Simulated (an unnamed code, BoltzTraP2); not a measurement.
## Band extrema and thermoelectric coefficients of CsKF2 (invented, alpha-NaFeO2 type)

Aim: where do the bands of CsKF2 (invented, alpha-NaFeO2 type) have their extrema, how heavy are electrons and holes, and what Seebeck coefficient follows?

Method: DFT PBE, scalar-relativistic, plane waves, PAW, in the unnamed code.

### 1. The structure

Symmetry: R-3m, No. 166, trigonal system. Conventional cell: a = 4.038 Å, b = 4.038 Å, c = 19.780 Å, α = 90.00°, β = 90.00°, γ = 120.00°. Nearest to K lie 6 F at 2.86 Å. Nearest to Cs lie 6 F at 2.86 Å. F has 3 K at 2.86 Å and 3 Cs at 2.86 Å nearest. Farther neighbours and most contacts between anions are not listed.

### 2. A first look on a coarse mesh

A coarse mesh with broad smearing shows cheaply whether there is a gap and how far the cell is from rest. The later settings follow from it.

Input file input.yaml:

```yaml
crystal:
  lattice:
    - [2.01879, 1.165549, 6.59334]
    - [-2.01879, 1.165549, 6.59334]
    - [0.0, -2.331098, 6.59334]
  atoms:
    - { symbol: K, position: [1.0, 0.0, 0.0] }
    - { symbol: Cs, position: [0.5, 0.5, 0.5] }
    - { symbol: F, position: [0.25, 0.25, 0.25] }
    - { symbol: F, position: [0.75, 0.75, 0.75] }
kpoints:
  mp_grid: { grid: [6, 6, 6] }
hamiltonian:
  xc: pbe
scf:
  occupations: { method: gaussian, width: 0.1 }
output:
  forces: true
  stress: true
  eigenvalues: true
```

The run is started by

```console
> dft run input.yaml --threads 2 --pin off --max-ram 5120MiB --backend cpu --events-out ev --progress --plain --runs-dir out
```

Numbers of over 12 decimals in the logs are rounded to 6 here.

Output:

```text
basis.fft_grid_basis auto: the FFT boxes are laid along the combinations [[1, 0, -1], [0, 1, -1], [0, 0, 1]] of the cell's own vectors, 4.038, 4.038 and 6.993 Å long. The dense box has 27×27×48 points. Along the cell's own vectors, as sized, it would have 48×48×48, 3.16 times as many. Of the 12 symmetry operations that the crystal satisfies within crystal.symmetry.tolerance (time reversal apart; of a slab, those that [...]
Engine: dft, x86_64-unknown-linux-gnu
Pseudopotentials: kind: paw
Pseudopotential: K, paw, valence charge 9, recommended cutoff 420 eV (normal), K.paw
Pseudopotential: Cs, paw, valence charge 9, recommended cutoff 420 eV (normal), Cs.paw
Pseudopotential: F, paw, valence charge 7, recommended cutoff 420 eV (normal), F.paw
Functional definition: PBE
  parameter kappa = 0.804
  parameter beta = 0.066725
  exchange = pbe_x(kappa = kappa, mu = beta*pi^2/3)
  correlation = pbe_c(beta = beta)
Crystal: 4 atoms, lattice volume = 93.085 Å³
Basis set: ecut = 420 eV, 1853 PW (Γ), FFT grids on a1−a3, a2−a3, a3, exchange–correlation on 54×54×96 points (8 copies of the dense FFT grid, shifted against one another)
Bands: 20, of which v1, the nominal top of the filled ones, is band 16 counted from 1 (15 counted from 0)
Symmetry: 12 space group operations
Space group: R-3m (ITA 166), of the structure as read, at distance tolerance 4.5e-5 Å
k-points: 32 of 216
Non-local potential: K, projectors of the file, l = 0: 3, l = 1: 2, l = 2: 2
Non-local potential: Cs, projectors of the file, l = 0: 3, l = 1: 2, l = 2: 2, l = 3: 2
Non-local potential: F, projectors of the file, l = 0: 2, l = 1: 2, l = 2: 1
PAW form: soft (Blöchl's): semilocal exchange-correlation on the pseudo side does not see the compensation charge
PAW one-centre angular grid: K, 110 points (default); XC on 64 Gauss nodes
PAW one-centre angular grid: Cs, 194 points (default); XC on 64 Gauss nodes
PAW one-centre angular grid: F, 110 points (default); XC on 64 Gauss nodes
Initial density: superposition of atomic densities (neutral atoms: chi_scale 0, normalization atom), corrected by the library's trained network
Initial wavefunctions: pseudopotential atomic-orbital guess
Functional: x = pbe(κ = 0.804, μ = 0.219515), c = pbe(β = 0.066725)
SCF iter   1: F=—  HF=-8830.190137 eV  |F-HF|=—  |Δ(HF+E_count)|=         —  Δρ=6.77e-4  dr2=4.48e-4  ethr=1.77e-3  ⟨swp⟩=6.5  Hψ=3292  notcnv=0
preconditioner: auto → Resta (q_TF=auto, 2.284 Å⁻¹)  ε∞=2.9  [insulator: Δε(μ)=5.560 eV  Ē_g=15.159 eV  σ=0.100 eV  W_gap=1.00  n_scr=22 (ndim 8)  ℏωp=21.1 eV  f_vac=0.102  D(μ)=0.00/eV (n_scr^D=0)  ε∞_Penn≈2.9]
SCF iter   2: F=—  HF=-8830.189357 eV  |F-HF|=—  |Δ(HF+E_count)|=   7.80e-4  Δρ=4.85e-4  dr2=2.56e-4  ethr=1.40e-6  ⟨swp⟩=2.1  Hψ=1411  notcnv=0
SCF iter   3: F=—  HF=-8830.189397 eV  |F-HF|=—  |Δ(HF+E_count)|=   4.02e-5  Δρ=2.25e-4  dr2=7.26e-5  ethr=7.99e-7  ⟨swp⟩=2.0  Hψ=840  notcnv=0
SCF iter   4: F=—  HF=-8830.189380 eV  |F-HF|=—  |Δ(HF+E_count)|=   1.78e-5  Δρ=9.81e-5  dr2=7.49e-6  ethr=2.27e-7  ⟨swp⟩=2.0  Hψ=1056  notcnv=0
SCF iter   5: F=—  HF=-8830.189378 eV  |F-HF|=—  |Δ(HF+E_count)|=   1.91e-6  Δρ=4.02e-5  dr2=1.64e-6  ethr=2.34e-8  ⟨swp⟩=2.8  Hψ=1109  notcnv=0
SCF iter   6: F=-8830.189377 eV  HF=-8830.189377 eV  |F-HF|=6.90e-9  |Δ(HF+E_count)|=   3.59e-7  Δρ=4.98e-6  dr2=3.98e-8  ethr=3.13e-10  ⟨swp⟩=4.1  Hψ=3304  notcnv=0
SCF 1 converged in 6 iterations: F = -8830.189377 eV  dr2 = 3.98e-8
  greatest PAW one-centre occupation: 0.987 electrons in one spin orbital (limit 2), on the K atom at site 0 (counted from 0), in its partial waves of l = 0
SCF converged after 6 iterations
Free energy (F): -8830.189377 eV
Harris-Foulkes:  -8830.189377 eV  (|F-HF|=6.90e-9)
Internal energy: -8830.189377 eV  (E = F + TS)
E sigma→0 (E₀):  -8830.189377 eV
Fermi energy:    5.140218 eV
--- Per-component energies (eV) ---
  E_band       = -188.018923
  E_kinetic    = 812.877287
  E_local      = -2014.096206  (includes V_loc(G=0)·N_el)
  E_nonlocal   = 189.354281
  E_hartree    = 752.527185
  E_xc         = -472.486231
  E_vxc        = -500.274351  (∫ρ·V_xc dr)
  E_paw        = -6249.015605  (= ΣΔE_a)
  E_vpaw       = -180.938919  (= ΣTr[D̂ρ^β])
  E_aug_tail   = 0.004128  (compensation charges beyond the density's cutoff)
  E_ewald      = -1849.354215
  E_smearing   = -0.000000  (= −TS)
  E_closure    = 0.000000  (closes the sum)
  Σ components = -8830.189377   (vs F -8830.189377, Δ=0.00e0)
--- Forces (eV/Å), atoms counted from 1 ---
  atom   1  K      0.00000000    -0.00000000     0.00000000
  atom   2  Cs     0.00000000    -0.00000000     0.00000000
  atom   3  F      0.00000000    -0.00000000     0.74956347
  atom   4  F     -0.00000000     0.00000000    -0.74956347
  max |Σ_I F_I| component: 1.16e-18 eV/Å
--- Stress (GPa, compression-positive) ---
        1.961906       0.000000       0.000000
        0.000000       1.961906      -0.000000
        0.000000      -0.000000       1.773571
  P = ⅓ Tr σ = 1.8991 GPa (18.991 kbar)
--- Band table (eV; the first three rows and the last of 32) ---
  k-point 0: bands = [... 12 lower, 1.6656, 2.0493, 2.0885, 2.0885, 7.9121, 9.9743, 11.5394, 11.5394]
  k-point 1: bands = [... 12 lower, 1.7811, 1.9682, 2.0596, 2.0994, 8.5132, 10.2963, 10.9185, 11.8378]
  k-point 2: bands = [... 12 lower, 1.7380, 2.0277, 2.1472, 2.3006, 9.6939, 9.7665, 11.0857, 11.6121]
  k-point 31: bands = [... 12 lower, 1.7707, 1.7707, 1.9778, 1.9778, 9.1478, 9.6256, 10.5895, 11.6025]
```

The job ended after 2.3 s (2 threads of Intel Xeon Platinum 8488C (Sapphire Rapids), shared host; peak memory 0.43 GiB).

Reading the cycles: dr2 is the Hartree energy of the density residual (eV), the measure of convergence; HF is the Harris–Foulkes estimate of the energy, which meets the free energy F at convergence.

Numbers from this step:

```
free energy                         : -8830.1894 eV
pressure                            : 1.899 GPa
energy per atom                     : -2207.5473 eV
volume per atom                     : 23.27 Å³
VBM k                               : 0, -0.5, -0.5
CBM k                               : 0, 0, 0
gap on the ground-state mesh        : 5.546 eV
direct gap on the ground-state mesh : 5.824 eV
```

Force by atom:

```csv
atom,x (eV/Å),y (eV/Å),z (eV/Å),size
K1,0.000,0.000,0.000,0.000
Cs2,0.000,0.000,0.000,0.000
F3,0.000,0.000,0.750,0.750
F4,0.000,0.000,-0.750,0.750
```

The cell starts compressed (1.9 GPa), and the mesh shows a gap of 5.55 eV.

### 3. Rough relaxation

The start is far from rest, so a rough relaxation on the coarse mesh comes first.

Changes to input.yaml since step 2:

```diff
@@ -20 +20,6 @@
   eigenvalues: true
+relax:
+  adjacent_minimum: "off"
+  f_tol: 0.05
+  max_steps: 80
+  cell: { stress_tol: 0.5 }
```

Output:

```text
[...]
Crystal: 4 atoms, lattice volume = 93.085 Å³
Basis set: ecut = 420 eV, 1853 PW (Γ), FFT grids on a1−a3, a2−a3, a3, exchange–correlation on 54×54×96 points (8 copies of the dense FFT grid, shifted against one another)
Bands: 20, of which v1, the nominal top of the filled ones, is band 16 counted from 1 (15 counted from 0)
Symmetry: 12 space group operations
[...]
k-points: 32 of 216
[...]
SCF iter   1: F=—  HF=-8830.190137 eV  |F-HF|=—  |Δ(HF+E_count)|=         —  Δρ=6.77e-4  dr2=4.48e-4  ethr=1.77e-3  ⟨swp⟩=6.5  Hψ=3292  notcnv=0
[...]
SCF iter   6: F=-8830.189377 eV  HF=-8830.189377 eV  |F-HF|=6.90e-9  |Δ(HF+E_count)|=   3.59e-7  Δρ=4.98e-6  dr2=3.98e-8  ethr=3.13e-10  ⟨swp⟩=4.2  Hψ=3300  notcnv=0
SCF 1 converged in 6 iterations: F = -8830.189377 eV  dr2 = 3.98e-8
[...]
relax step   1: F+E_penalty+E_count = -8830.18937730 eV  Δ(F+E_penalty+E_count) = +0.000e0 eV  max|allowed force component| = 7.496e-1 eV/Å  Δτ_max = 0.0000 Å  P = +1.899 GPa  Ω = 93.085 Å³  (6 SCF iters, dr2 threshold 1.00e-7 eV, accepted)
Crystal: 4 atoms, lattice volume = 96.530 Å³
Basis set: ecut = 420 eV, 1901 PW (Γ), FFT grids on a1−a3, a2−a3, a3, exchange–correlation on 54×54×96 points (8 copies of the dense FFT grid, shifted against one another)
[...]
iter 1 solved again at ethr=1.20e-3 eV; its pass at ethr=3.10e-3 eV (dr2=3.83e-1 eV) is discarded
[...]
SCF iter   7: F=-8830.330594 eV  HF=-8830.330594 eV  |F-HF|=2.95e-8  |Δ(HF+E_count)|=   3.74e-7  Δρ=4.47e-6  dr2=1.71e-8  ethr=1.25e-9  ⟨swp⟩=5.9  Hψ=3123  notcnv=0
SCF 2 converged in 7 iterations: F = -8830.330594 eV  dr2 = 1.71e-8
relax step   2: F+E_penalty+E_count = -8830.33059375 eV  Δ(F+E_penalty+E_count) = -1.412e-1 eV  max|allowed force component| = 5.409e-2 eV/Å  Δτ_max = 0.1950 Å  P = -0.257 GPa  Ω = 96.530 Å³  energy of the carried Pulay correction = -5.286e-3 eV  (7 SCF iters, dr2 threshold 4.00e-7 eV, accepted)
Crystal: 4 atoms, lattice volume = 96.053 Å³
[...]
SCF iter   5: F=-8830.332862 eV  HF=-8830.332862 eV  |F-HF|=1.53e-8  |Δ(HF+E_count)|=   4.55e-7  Δρ=8.64e-6  dr2=1.10e-7  ethr=5.72e-10  ⟨swp⟩=3.1  Hψ=2725  notcnv=0
SCF 3 converged in 5 iterations: F = -8830.332862 eV  dr2 = 1.10e-7
relax step   3: F+E_penalty+E_count = -8830.33286180 eV  Δ(F+E_penalty+E_count) = -2.268e-3 eV  max|allowed force component| = 5.910e-3 eV/Å  Δτ_max = 0.0125 Å  P = -0.080 GPa  Ω = 96.053 Å³  energy of the carried Pulay correction = -4.566e-3 eV  (5 SCF iters, dr2 threshold 1.83e-7 eV, accepted)
Basis set: ecut = 420 eV, 1901 PW (Γ), FFT grids on a1−a3, a2−a3, a3, exchange–correlation on 60×60×96 points (8 copies of the dense FFT grid, shifted against one another)
[...]
SCF iter   4: F=-8830.338475 eV  HF=-8830.338475 eV  |F-HF|=2.91e-9  |Δ(HF+E_count)|=   2.85e-6  Δρ=1.85e-6  dr2=3.01e-9  ethr=1.25e-11  ⟨swp⟩=4.0  Hψ=3401  notcnv=0
SCF 4 converged in 4 iterations: F = -8830.338475 eV  dr2 = 3.01e-9
relax step   4: F+E_penalty+E_count = -8830.33847486 eV  Δ(F+E_penalty+E_count) = -5.613e-3 eV  max|allowed force component| = 5.868e-3 eV/Å  Δτ_max = 0.0000 Å  P = +0.045 GPa  Ω = 96.053 Å³  stress off target by 1.47e-1 GPa  SCF on the basis re-selected at this cell (its energy is not comparable with the rows above)  (4 SCF iters)
basis re-selected at this cell: Δ(F+E_penalty+E_count) = -5.613e-3 eV, ΔP = +0.126 GPa vs the last step (what re-selecting the basis moved, of the pressure what is left beyond the Pulay correction that the steps carried, after the strain that the cell walked since its last selection, with what the two solves' SCF thresholds leave and, on support functions, any second-order correction that the steps lacked; it is no measure of the basis error at this ecutwfc). The dense FFT grid was sized anew with the basis: this SCF ran on 30×30×48 points, the steps before it on 27×27×48, so part of this shift can come from that change (see relax.cell in the input reference). [rest of the remark cut]
SCF converged after 4 iterations
Free energy (F): -8830.338475 eV
[...]
Internal energy: -8830.338475 eV  (E = F + TS)
E sigma→0 (E₀):  -8830.338475 eV
Fermi energy:    4.811997 eV
[...]
--- Forces (eV/Å), atoms counted from 1 ---
  atom   1  K      0.00000000     0.00000000     0.00000000
  atom   2  Cs     0.00000000     0.00000000     0.00000000
  atom   3  F      0.00000000     0.00000000    -0.00586755
  atom   4  F      0.00000000    -0.00000000     0.00586755
  max |Σ_I F_I| component: 4.34e-19 eV/Å
--- Stress (GPa, compression-positive) ---
       -0.005877       0.000000      -0.000000
        0.000000      -0.005877       0.000000
       -0.000000       0.000000       0.146860
  P = ⅓ Tr σ = 0.0450 GPa (0.450 kbar)
--- Band table (eV; the first three rows and the last of 32) ---
  k-point 0: bands = [... 12 lower, 1.5600, 1.8893, 1.8893, 1.9512, 7.6249, 9.1546, 10.8556, 10.8556]
  k-point 1: bands = [... 12 lower, 1.6832, 1.7283, 1.8725, 1.9079, 8.2976, 9.4586, 10.2215, 11.3865]
  k-point 2: bands = [... 12 lower, 1.6442, 1.8205, 1.8501, 1.9760, 8.8583, 9.6869, 10.9201, 11.3123]
  k-point 31: bands = [... 12 lower, 1.7188, 1.7188, 1.7255, 1.7255, 8.4747, 9.3987, 10.1382, 11.0336]
--- Relaxed structure (3 steps of the walk, 3 accepted, 1 SCFs on fresh bases) ---
  F+E_penalty+E_count = -8830.33847486 eV   max|allowed force component| = 5.868e-3 eV/Å   (the final SCF, on the basis selected at the relaxed cell)
  cell:  # Å, volume = 96.0534 Å³
    - [2.038223, 1.176769, 6.674502]
    - [-2.038223, 1.176769, 6.674502]
    - [1.0704812972991991e-17, -2.353537, 6.674502]
  atoms:
    - { symbol: K, position: [1.0, 1.1102230246251565e-16, 5.551115123125783e-17] }
    - { symbol: Cs, position: [0.5, 0.5, 0.5] }
    - { symbol: F, position: [0.259226, 0.259226, 0.259226] }
    - { symbol: F, position: [0.740774, 0.740774, 0.740774] }
```

The job ended after 5 s (2 threads; peak memory 0.46 GiB; 9.5 s of CPU time).

Step by step:

```csv
step,energy less that of the first step (eV),largest force component (eV/Å),pressure (GPa),volume (Å³)
1,0.0000,0.7496,1.90,93.08
2,-0.1412,0.0541,-0.26,96.53
3,-0.1435,0.0059,-0.08,96.05
4*,-0.1491,0.0059,0.05,96.05
```

Relaxation steps marked * repeat the geometry before them on a plane-wave basis chosen anew for their cell, so energy and pressure can jump there.

Forces are held to the 12 operations that the run works with; a distortion that breaks them can't arise in this run.

```csv
"conventional cell, symmetrised",before,after,change
a (Å),4.038,4.076,+1.0 %
b (Å),4.038,4.076,+1.0 %
c (Å),19.780,20.024,+1.2 %
volume (Å³/atom),23.27,24.01,+3.2 %
```

The atoms that moved most (Å, as changes of fractional coordinates times the final cell):

```csv
atom,dx,dy,dz,length
F3,0.000,0.000,0.185,0.185
F4,0.000,0.000,-0.185,0.185
```

Numbers from this step:

* free energy: -8830.3385 eV
* pressure: 0.04504 GPa
* energy per atom: -2207.5846 eV
* volume per atom: 24.01 Å³
* gap on the ground-state mesh: 5.628 eV
* direct gap on the ground-state mesh: 5.674 eV

The relaxation ends with a largest force component of 0.0059 eV/Å and a pressure of 0.05 GPa.

(Continued in part 2 of 4.)

[Launcher and loader lines and one remark on files are left out of these logs.]

[Logs are printed without paths, hosts, clocks, repeated set-up lines and the standing remarks that a program may print on its own settings, such as how far it seeks lower states.]

[Hosts, paths, dates, database ids (printed as entryN), source tags and the programs' standing remarks are cut or masked in the printed files.]
